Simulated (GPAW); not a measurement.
# O K-edge XANES of SnO2 (Pnnm), part 2 of 4

How does the O K edge of SnO2 (Pnnm) move when the bonds are compressed or stretched?

GPAW 26.7.0; X-ray absorption from dipole matrix elements to empty bands, plane-wave PAW LDA.

So far. Step 2 (The field without a hole): The mesh shows a gap of 0.68 eV, so the hole is first treated in a charged cell, without the excited electron.

## Step 4: Spectrum with FCH, O atom 3

The holes are 5.8 Å apart. In GPAW the data set carries the hole's charge, so charge=0 means a charged cell and charge=-1 a neutral one. The excited electron is left out and a uniform background balances the charge. After the field has converged, empty bands are computed with the density fixed and the dipole matrix elements are summed.

The absorber has 3 Sn at 2.09 Å (distorted trigonal planar, site symmetry m).

xas.py

```python
import numpy as np
from ase import Atoms
from ase.parallel import parprint, paropen
from gpaw import GPAW, PW, FermiDirac, Mixer, MixerDif, setup_paths
from gpaw.test import gen
setup_paths.insert(0, '.')
gen('O', name='fch1s', xcname='LDA', corehole=(1, 0, 1), write_xml=True)
from gpaw.mpi import world
world.barrier()

atoms = Atoms('Sn4O8',
    cell=[[-4.788004, 0, -3.240898],
     [4.788004, 0, -3.240898],
     [0, -4.866582, -3.240898]],
    scaled_positions=[[0, 0, 0],
     [0.5, 0.5, 0],
     [0.75, 0.25, 0.5],
     [0.25, 0.75, 0.5],
     [0.9854065, 0.6935515, 0.321042],
     [0.4854065, 0.1935515, 0.321042],
     [0.0564485, 0.2645935, 0.178958],
     [0.5564485, 0.7645935, 0.178958],
     [0.4435515, 0.2354065, 0.821042],
     [0.9435515, 0.7354065, 0.821042],
     [0.0145935, 0.3064485, 0.678958],
     [0.5145935, 0.8064485, 0.678958]],
    pbc=True)
atoms.calc = calc = GPAW(legacy_gpaw=True, mode=PW(500, force_complex_dtype=True), xc='LDA', setups={4: 'fch1s'},
    kpts={'size': (4, 4, 4), 'gamma': True}, occupations=FermiDirac(0.02),
    charge=0, mixer=Mixer(0.1, 5, 50), maxiter=150,
    convergence={'density': 0.0001, 'eigenstates': 1e-6}, txt='scf.txt')
energy = atoms.get_potential_energy() + calc.get_reference_energy()
ef = calc.get_fermi_level()
out = dict(energy=energy, fermi=ef, forces=atoms.get_forces().tolist())
parprint(f'all-electron energy {energy:.4f} eV, Fermi level {ef:.4f} eV')
ev = np.array([[calc.get_eigenvalues(k, s) for k in range(len(calc.get_ibz_k_points()))] for s in range(calc.get_number_of_spins())])
out['homo'], out['lumo'], out['counts'] = ev[ev < ef].max(), ev[ev > ef].min(), sorted(set((ev < ef).sum((0, 2)).tolist()))
out['filled'] = (ev[:, 0] < ef).sum(1).tolist()

from ase.units import Ha
from gpaw.xas import dipole_matrix_elements
nb = int(calc.get_number_of_electrons() / 2) + 93
top, nb = nb, nb + 8 + nb // 12
nscf = calc.fixed_density(kpts={'size': (5, 5, 5), 'gamma': True}, nbands=nb,
    convergence={'bands': top, 'eigenstates': 5e-3}, maxiter=60, txt='nscf.txt')
cell = atoms.cell.array
ops = [cell.T @ U.T @ np.linalg.inv(cell.T) for U in nscf.wfs.kd.symmetry.op_scc]
filled = [52]  # bands filled in the ground state, by spin
E = np.arange(-6, 34, 0.1)
fwhm = np.interp(E, [4, 25], [0.9, 3.5])
Y, X, zero, highest = 0, 0, 1e9, 1e9
for spin in range(nscf.get_number_of_spins()):
    wfs = nscf.wfs
    mine = wfs.bd.get_slice()  # this rank's bands
    A = dipole_matrix_elements(wfs.setups[4])
    eps = np.zeros((wfs.kd.nibzkpts, nb))
    d = np.zeros((3, A.shape[1], wfs.kd.nibzkpts, nb), complex)
    for kpt in wfs.kpt_u:
        if kpt.s == spin and 4 in kpt.P_ani:
            eps[kpt.k, mine] = kpt.eps_n * Ha
            d[:, :, kpt.k, mine] = (kpt.weight * wfs.nspins / 2) ** 0.5 * np.inner(A, kpt.P_ani[4])
    world.sum(eps)
    world.sum(d)
    T = np.einsum('amkn,bmkn->abkn', d, d.conj()).real
    T = sum(np.einsum('ai,ijkn,bj->abkn', R, T, R) for R in ops) / len(ops)
    empty = np.ones_like(eps, bool) & (np.arange(nb) >= filled[spin])
    zero, highest = min(zero, eps[empty].min()), min(highest, eps[:, top - 1].min())
    lines = [(eps, T, empty)] if spin == 0 else lines + [(eps, T, empty)]
for eps, T, empty in lines:
    f = np.einsum('aakn->akn', T).reshape(3, -1)
    x = eps.ravel() - zero
    w = np.interp(x, E, fwhm) / 2.35482
    g = np.exp(-0.5 * ((E[:, None] - x) / w) ** 2) / (w * (2 * np.pi) ** 0.5)
    Y = Y + (f * empty.ravel()) @ g.T
    X = X + (f * ~empty.ravel()) @ g.T
out.update(E=E.round(2).tolist(), xas=Y.tolist(), xes=X.tolist(), zero=zero, valid=highest - zero, nk=len(eps), nb=nb)
for i in range(0, len(E), 10):
    parprint(f'{E[i]:7.2f}', *(f'{v:10.3e}' for v in Y[:, i]))
import json
with paropen('out.json', 'w') as f:
    json.dump(out, f)
```

Run with:

```bash
> OMP_NUM_THREADS=1 mpirun -n 4 gpaw python xas.py
```

Numbers of over 12 decimals in the logs are rounded to 6 here.

The log of the run:

```text
Input parameters:
  convergence: {density: 0.0001,
                eigenstates: 1e-06}
  kpts: {gamma: True,
         size: (4, 4, 4)}
  maxiter: 150
  mixer: {backend: pulay,
          beta: 0.1,
          method: separate,
          nmaxold: 5,
          weight: 50}
  mode: {ecut: 500.0,
         force_complex_dtype: True,
         name: pw}
  occupations: {fixmagmom: False,
                name: fermi-dirac,
                width: 0.02}
  setups: {4: fch1s}

Initialize ...

[... PAW data sets ...]

Reference energy: -687134.945065  # eV

Spin-paired calculation

[... convergence settings ...]
Symmetries present (total): 2
  [... symmetry matrices ...]

64 k-points: 4 x 4 x 4 Monkhorst-Pack grid + [1/8,1/8,1/8]
24 k-points in the irreducible part of the Brillouin zone
       k-points in crystal coordinates                weights
   0:     0.00000000    0.00000000    0.00000000          1/64
   1:     0.00000000    0.00000000    0.25000000          2/64
   2:     0.00000000    0.00000000    0.50000000          1/64
   3:     0.25000000   -0.25000000   -0.25000000          2/64
   4:     0.25000000   -0.25000000    0.00000000          2/64
   5:     0.25000000   -0.25000000    0.25000000          2/64
   6:     0.25000000   -0.25000000    0.50000000          2/64
   7:     0.25000000    0.00000000   -0.25000000          4/64
   8:     0.25000000    0.00000000    0.00000000          4/64
   9:     0.25000000    0.00000000    0.25000000          4/64
          ...
  23:     0.50000000    0.50000000    0.50000000          1/64

Wave functions: Plane wave expansion
  Cutoff energy: 500.000 eV
  Number of coefficients (min, max): 3810, 3867
  Pulay-stress correction: 0.000000 eV/Ang^3 (de/decut=0.000000)
  Using FFTW library
  Wavefunction extrapolation:
    Improved wavefunction reuse through dual PAW basis

Occupation numbers: Fermi-Dirac:
  width: 0.0200  # eV

Eigensolver
   Davidson(niter=2)

Densities:
  Coarse grid: 32*32*32 grid
  Fine grid: 64*64*64 grid
  Total Charge: 1.000000

Density mixing:
  Method: separate
  Backend: pulay
  Linear mixing parameter: 0.1
  old densities: 5
  Width of damping distribution: 1.1
  Damping of long wavelength oscillations: 50

[... Hamiltonian set-up ...]
Number of atoms: 12
Number of atomic orbitals: 68
Number of bands in calculation: 67
Number of valence electrons: 104
Bands to converge: occupied

... initialized

Initializing position-dependent things.

Density initialized from atomic densities
Creating initial wave functions:
  67 bands from LCAO basis set

                Sn

                  O

                Sn
           O
                 OO
        Sn          Sn
           O
           O
                 O

           O

Atomic positions and initial magnetic moments

Positions:
   0 Sn     0.000000    0.000000    0.000000    ( 0.0000,  0.0000,  0.0000)
   1 Sn     0.000000    0.000000   -3.240898    ( 0.0000,  0.0000,  0.0000)
   2 Sn    -2.394002   -2.433291   -4.861347    ( 0.0000,  0.0000,  0.0000)
   3 Sn     2.394002   -2.433291   -4.861347    ( 0.0000,  0.0000,  0.0000)
   4 O     -1.397403   -1.562377   -6.481796    ( 0.0000,  0.0000,  0.0000)
   5 O     -1.397403   -1.562377   -3.240898    ( 0.0000,  0.0000,  0.0000)
   6 O      0.996599   -0.870914   -1.620449    ( 0.0000,  0.0000,  0.0000)
   7 O      0.996599   -0.870914   -4.861347    ( 0.0000,  0.0000,  0.0000)
   8 O     -0.996599   -3.995668   -4.861347    ( 0.0000,  0.0000,  0.0000)
   9 O     -0.996599   -3.995668   -8.102245    ( 0.0000,  0.0000,  0.0000)
  10 O      1.397403   -3.304205   -3.240898    ( 0.0000,  0.0000,  0.0000)
  11 O      1.397403   -3.304205   -6.481796    ( 0.0000,  0.0000,  0.0000)

Unit cell:
           periodic     x           y           z      points  spacing
  1. axis:    yes   -4.788004    0.000000   -3.240898    32     0.1469
  2. axis:    yes    4.788004    0.000000   -3.240898    32     0.1469
  3. axis:    yes    0.000000   -4.866582   -3.240898    32     0.1521

  Lengths:   5.781730   5.781730   5.846968
  Angles:   71.898540  71.898540 111.813530

Effective grid spacing dv^(1/3) = 0.1664

iter:   1  -123.385413
iter:   2  -116.424514   -0.73  -0.92
iter:   3  -107.984528   -0.43  -1.02
iter:   4  -107.829045   -1.48  -1.37
iter:   5  -107.623134   -1.94  -1.50
iter:   6  -107.561994   -1.99  -1.96
iter:   7  -107.492765   -2.92  -2.23
iter:   8  -107.479932   -3.63  -2.39
iter:   9  -107.475445c  -3.75  -2.58
iter:  10  -107.474413c  -4.10  -2.97
iter:  11  -107.474388c  -5.18  -3.39
iter:  12  -107.474337c  -5.69  -3.45
iter:  13  -107.474319c  -6.43c -3.63
iter:  14  -107.474305c  -6.39c -3.73
iter:  15  -107.474304c  -6.57c -3.93
iter:  16  -107.474300c  -7.70c -4.01c

Converged after 16 iterations.

Dipole moment: (0.108796, 0.307604, -0.112548) |e|*Ang

Energy contributions relative to reference atoms: (reference = -687134.945065)

Kinetic:        +47.894326
Potential:      -61.801497
External:        +0.000000
XC:             -92.493503
Entropy (-ST):   -0.000000
Local:           -1.073625
SIC:             +0.000000
--------------------------
Free energy:   -107.474300
Extrapolated:  -107.474300

Showing only first 2 kpts
 Kpt  Band  Eigenvalues  Occupancy
  0    50      4.51048    2.00000
  0    51      5.02035    1.99995
  0    52      5.43734    0.00007
  0    53      8.85444    0.00000

  1    50      4.48853    2.00000
  1    51      4.79446    2.00000
  1    52      6.69186    0.00000
[...]
Fermi level: 5.23125

Gap: 0.417 eV
Transition (v -> c):
  (s=0, k=0, n=51, [0.00, 0.00, 0.00]) -> (s=0, k=0, n=52, [0.00, 0.00, 0.00])
No difference between direct/indirect transitions

Forces in eV/Ang:
  0 Sn    1.90293    2.00819    0.00000
  1 Sn    0.13168    0.05876    0.00000
  2 Sn   -1.61045   -1.44336    2.42878
  3 Sn   -1.61045   -1.44336   -2.42878
  4 O     0.22422    0.20023    0.00000
  5 O    -0.14958   -0.01321    0.00000
  6 O    -0.21126   -0.11816    0.09986
  7 O    -0.21126   -0.11816   -0.09986
  8 O     0.11623   -0.07222    0.13240
  9 O     0.11623   -0.07222   -0.13240
 10 O     1.18829    0.97058    0.00000
 11 O     0.10843    0.04360    0.00000
Scalar-relativistic atomic LDA calculation for O (Oxygen, Z=8)
Core hole in 1s state (1s occupation: 1.0)
300 radial gridpoints.
|------------------------------------------------|
|------------------------------------------------|
[... the atom generator's iteration count ...]

Energy contributions:
-------------------------
Kinetic:      +54.046737
XC:            -5.876031
Potential:   -102.458324
-------------------------
Total:        -54.287618

state      eigenvalue         ekin         rmax
-----------------------------------------------
1s^1.0 :   -21.731873    30.611423        0.127
2s^2.0 :    -1.594915     4.066245        0.801
2p^4.0 :    -1.067100     3.825706        0.682
-----------------------------------------------
(units: Bohr and Hartree)

Generating PAW setup
Kinetic energy of the core from tauc = 30.636371
Cutoffs:
rc(s)=1.300
rc(p)=1.130
rc(d)=1.170
rc(vbar)=1.300
rc(comp)=1.260
rc(nct)=1.300

Kinetic energy of the core states: 30.611423
Charge: 1.0
Core electrons: 1.0
Valence electrons: 6.0
Pseudo-core charge: 0.000198
Shape function alpha=6.299
Pseudo-electron charge 5.280306
state    eigenvalue         norm
--------------------------------
2s(2) :    -1.594915     1.065643
*s    :    -0.594915
2p(4) :    -1.067100     0.787205
*p    :    -0.067100
*d    :     0.000000
--------------------------------

Diagonalizing with gridspacing h=0.050

state   all-electron     PAW
-------------------------------
2s:      -1.594915    -1.596334
2p:      -1.067100    -1.073375
*d:                   -0.060686
*f:                   -0.013559
-------------------------------
<dir> UserWarning: Initial realspace grid (30,30,32) inconsistent with symmetries.
  warnings.warn(
<dir> UserWarning: Using symmetrized grid: (32,32,32).

  warnings.warn('Using symmetrized grid: ({},{},{}).\n'.format(*N_c))
<dir> UserWarning: Initial realspace grid (30,30,32) inconsistent with symmetries.
  warnings.warn(
<dir> UserWarning: Using symmetrized grid: (32,32,32).

  warnings.warn('Using symmetrized grid: ({},{},{}).\n'.format(*N_c))
<dir> UserWarning: Initial realspace grid (30,30,32) inconsistent with symmetries.
  warnings.warn(
<dir> UserWarning: Using symmetrized grid: (32,32,32).

  warnings.warn('Using symmetrized grid: ({},{},{}).\n'.format(*N_c))
<dir> UserWarning: Initial realspace grid (30,30,32) inconsistent with symmetries.
  warnings.warn(
<dir> UserWarning: Using symmetrized grid: (32,32,32).

  warnings.warn('Using symmetrized grid: ({},{},{}).\n'.format(*N_c))
all-electron energy -687242.4194 eV, Fermi level 5.2313 eV
[...]
31.00  7.551e-05  7.881e-05  7.251e-05
  32.00  8.075e-05  7.843e-05  6.768e-05
  33.00  7.511e-05  7.408e-05  5.425e-05
```

Elapsed: 2.1 min, on 4 MPI ranks of Arm Neoverse V2, shared host; peak memory 0.48 GiB; 8.5 min of CPU time.

The O K spectrum, O atom 3, full core hole (charged cell) (energy from the lowest empty level; intensity scaled to a mean of 1 over the first 20 eV; polarised curves are means over the symmetry-equivalent atoms):

```csv
E (eV),isotropic,ε ∥ x,ε ∥ y,ε ∥ z
-2.0,0.00,0.00,0.00,0.00
-1.5,0.00,0.00,0.00,0.00
-1.0,0.00,0.00,0.00,0.00
-0.5,0.00,0.00,0.00,0.00
0.0,0.00,0.00,0.00,0.00
0.5,0.03,0.03,0.02,0.03
1.0,0.07,0.07,0.06,0.08
1.5,0.17,0.16,0.14,0.20
2.0,0.43,0.38,0.38,0.54
2.5,0.78,0.69,0.70,0.96
3.0,1.40,1.23,1.25,1.71
3.5,1.91,1.43,1.47,2.85
4.0,2.29,1.46,1.56,3.84
4.5,1.82,1.16,1.21,3.09
5.0,1.12,0.83,0.82,1.70
5.5,0.61,0.53,0.52,0.78
6.0,0.49,0.49,0.48,0.50
6.5,0.82,0.77,0.74,0.96
7.0,1.26,1.10,1.07,1.62
7.5,1.57,1.40,1.39,1.92
8.0,1.76,1.59,1.62,2.06
8.5,2.10,1.95,1.98,2.37
9.0,2.59,2.58,2.59,2.61
9.5,2.73,2.94,2.98,2.26
10.0,2.39,2.77,2.84,1.56
10.5,1.96,2.36,2.41,1.11
11.0,1.64,1.95,1.97,0.99
11.5,1.34,1.55,1.54,0.92
12.0,1.00,1.15,1.10,0.76
12.5,0.70,0.81,0.72,0.57
13.0,0.49,0.58,0.50,0.40
13.5,0.38,0.46,0.41,0.28
14.0,0.32,0.39,0.37,0.21
14.5,0.30,0.35,0.35,0.18
15.0,0.30,0.35,0.34,0.21
15.5,0.33,0.36,0.36,0.27
16.0,0.38,0.38,0.40,0.36
16.5,0.45,0.42,0.48,0.44
17.0,0.51,0.47,0.57,0.50
17.5,0.57,0.52,0.65,0.54
18.0,0.61,0.58,0.71,0.55
18.5,0.64,0.62,0.74,0.55
19.0,0.64,0.64,0.73,0.55
19.5,0.64,0.65,0.71,0.56
20.0,0.64,0.66,0.69,0.57
20.5,0.65,0.68,0.68,0.59
21.0,0.68,0.72,0.68,0.62
21.5,0.71,0.77,0.69,0.68
22.0,0.75,0.82,0.69,0.75
22.5,0.79,0.84,0.69,0.84
23.0,0.83,0.85,0.69,0.95
23.5,0.87,0.85,0.69,1.08
24.0,0.93,0.86,0.72,1.21
24.5,0.99,0.89,0.75,1.34
25.0,1.06,0.92,0.80,1.45
25.5,1.11,0.95,0.85,1.53
26.0,1.14,0.97,0.89,1.54
26.5,1.13,0.97,0.92,1.50
27.0,1.10,0.95,0.94,1.41
27.5,1.06,0.92,0.97,1.30
28.0,1.03,0.90,1.00,1.19
28.5,1.02,0.90,1.05,1.12
29.0,1.05,0.93,1.12,1.10
29.5,1.11,1.00,1.20,1.12
30.0,1.18,1.10,1.27,1.17
30.5,1.26,1.21,1.33,1.23
31.0,1.31,1.31,1.37,1.26
31.5,1.33,1.38,1.38,1.24
32.0,1.31,1.40,1.36,1.17
```

Main maxima below 24 eV (height): 4.0 eV (2.29) and 9.4 eV (2.75). A K edge sees empty p states on the absorber.

The hole costs E(hole) − E(ground) = 527.16 eV, and the lowest empty level of the hole cell on the spectrum's mesh lies at 5.44 eV, which puts the zero at 532.60 eV. One term is added: -8.83 eV, since the hole is spin-paired here and a spin-polarised one costs that much less in the free atom (computed apart). The photon energy is then 523.77 eV. The functional and the charged cell's background leave an error in such absolute values: in the free atom LDA prices this hole 4.1 eV below PBE (computed apart), and PBE is itself good to a few eV.

## Step 5: Supercell without a hole, the energy reference

The cell changes for the next run, so it gets a reference energy of its own.

The cell differs from the one that the last finished run ended in (a 5.782 → 5.664 Å, b 5.782 → 5.664 Å, c 5.847 → 5.728 Å).

scf.py

```python
import numpy as np
from ase import Atoms
from ase.parallel import parprint, paropen
from gpaw import GPAW, PW, FermiDirac, Mixer, MixerDif, setup_paths
from gpaw.test import gen
setup_paths.insert(0, '.')
gen('O', name='nch1s', xcname='LDA', corehole=(1, 0, 0), write_xml=True)
from gpaw.mpi import world
world.barrier()

atoms = Atoms('Sn4O8',
    cell=[[-4.69026221, 0, -3.17473866],
     [4.69026221, 0, -3.17473866],
     [0, -4.76723612, -3.17473866]],
    scaled_positions=[[0, 0, 0],
     [0.5, 0.5, 0],
     [0.75, 0.25, 0.5],
     [0.25, 0.75, 0.5],
     [0.9854065, 0.6935515, 0.321042],
     [0.4854065, 0.1935515, 0.321042],
     [0.0564485, 0.2645935, 0.178958],
     [0.5564485, 0.7645935, 0.178958],
     [0.4435515, 0.2354065, 0.821042],
     [0.9435515, 0.7354065, 0.821042],
     [0.0145935, 0.3064485, 0.678958],
     [0.5145935, 0.8064485, 0.678958]],
    pbc=True)
atoms.calc = calc = GPAW(legacy_gpaw=True, mode=PW(500, force_complex_dtype=True), xc='LDA', setups={4: 'nch1s'},
    kpts={'size': (4, 4, 4), 'gamma': True}, occupations=FermiDirac(0.02),
    charge=0, mixer=Mixer(0.1, 5, 50), maxiter=150,
    convergence={'density': 0.0001, 'eigenstates': 1e-6}, txt='scf.txt')
energy = atoms.get_potential_energy() + calc.get_reference_energy()
ef = calc.get_fermi_level()
out = dict(energy=energy, fermi=ef, forces=atoms.get_forces().tolist())
parprint(f'all-electron energy {energy:.4f} eV, Fermi level {ef:.4f} eV')
ev = np.array([[calc.get_eigenvalues(k, s) for k in range(len(calc.get_ibz_k_points()))] for s in range(calc.get_number_of_spins())])
out['homo'], out['lumo'], out['counts'] = ev[ev < ef].max(), ev[ev > ef].min(), sorted(set((ev < ef).sum((0, 2)).tolist()))
out['filled'] = (ev[:, 0] < ef).sum(1).tolist()
import json
with paropen('out.json', 'w') as f:
    json.dump(out, f)
```

Run with:

```bash
> OMP_NUM_THREADS=1 mpirun -n 4 gpaw python scf.py
```

The log of the run:

```text
Input parameters:
  convergence: {density: 0.0001,
                eigenstates: 1e-06}
  kpts: {gamma: True,
         size: (4, 4, 4)}
  maxiter: 150
  mixer: {backend: pulay,
          beta: 0.1,
          method: separate,
          nmaxold: 5,
          weight: 50}
  mode: {ecut: 500.0,
         force_complex_dtype: True,
         name: pw}
  occupations: {fixmagmom: False,
                name: fermi-dirac,
[...]
2s(2) :    -0.872866     1.079797
*s    :     0.127134
2p(4) :    -0.337925     0.876472
*p    :     0.662075
*d    :     0.000000
--------------------------------

Diagonalizing with gridspacing h=0.050

state   all-electron     PAW
-------------------------------
2s:      -0.872866    -0.873954
2p:      -0.337925    -0.341740
*d:                    0.050276
*f:                    0.077289
-------------------------------
all-electron energy -687769.9774 eV, Fermi level 6.4165 eV
[key lines of the parts left out:]
Converged after 12 iterations.
Dipole moment: (0.000003, 0.000000, 0.000001) |e|*Ang
Free energy:    -84.365616
Fermi level: 6.41648
```

Wall time 36 s (4 MPI ranks); peak memory 0.27 GiB; 2.4 min of CPU time.

Reference energy: -687769.977 eV with the cores included.

[end of part 2 of 4]

[Banner, clock and machine lines of the logs are left out without a mark of their own.]

[Logs are printed without paths, hosts, clocks, repeated set-up lines and the standing remarks that a program may print on its own settings, such as how far it seeks lower states.]

[Hosts, paths, dates, database ids (printed as entryN), source tags and the programs' standing remarks are cut or masked in the printed files.]

[Lists of maxima count a maximum above −3 eV only where it reaches 4 % of the highest in the window and stands out from its surroundings by 2 % of it (1.5 % where it reaches 55 %); shoulders and weaker maxima are passed over, and of the rest the first, up to two pre-edge ones and the few strongest are named.]
